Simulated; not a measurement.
Computed results, one entry a study.

```cif
data_si2as4w
_symmetry_space_group_name_H-M 'P 1'
_symmetry_Int_Tables_number 1
_cell_length_a 3.5637
_cell_length_b 3.5637
_cell_length_c 27.9467
_cell_angle_alpha 90.000
_cell_angle_beta 90.000
_cell_angle_gamma 120.000
_cell_volume 307.36
loop_
_atom_site_label
_atom_site_type_symbol
_atom_site_fract_x
_atom_site_fract_y
_atom_site_fract_z
_atom_site_occupancy
As1 As 0.00000 0.00000 0.32204 1
Si2 Si 0.33333 0.66667 0.36239 1
As3 As 0.33333 0.66667 0.44624 1
W4 W 0.00000 0.00000 0.50000 1
As5 As 0.33333 0.66667 0.55376 1
Si6 Si 0.33333 0.66667 0.63761 1
As7 As 0.00000 0.00000 0.67796 1
_calc_subject 'WSi2As4 monolayer in a perpendicular field'
_calc_method 'plane-wave DFT, PBE-D3(BJ), built-in PAW (set soft_1); PAW set soft_1 (and 1 further level or step)'
_calc_program 'unnamed code'
_calc_settings_of_one_run 'cutoff 420 eV, 18×18×1 k-mesh, smearing width 0.02585 eV, 1 layers, stack WSi2As4 monolayer, PAW set soft 1'
_calc_cost '4 runs, 2.9 min in all on 4 threads of Arm Neoverse V2, shared host (the runs of this entry)'
_calc_notes 'The program’s warnings: xc potential rough in thin density. Semilocal functionals give gaps that are too small, and excitons are not included. Spin-orbit coupling is left out, which matters for the bands of elements this heavy. The outer anions sit over the metal atoms, one of several polytypes of such layers and not the lowest for every compound.'
_calc_gap_without_field '0.791 eV'
_calc_ionisation_energy_upper_face '4.79 eV'
_calc_electron_affinity_upper_face '3.99 eV'
_calc_equivalent_conductor_thickness_atoms_held '12.0 Å'
```

[Logs are printed without paths, hosts, clocks, repeated set-up lines and the standing remarks that a program may print on its own settings, such as how far it seeks lower states.]

[Hosts, paths, dates, database ids (printed as entryN), source tags and the programs' standing remarks are cut or masked in the printed files.]

[Maps of the electrostatic potential energy from the program leave out the sawtooth potential of an applied field or a dipole correction, so their vacuum need not be flat; planar profiles and work functions include it.]
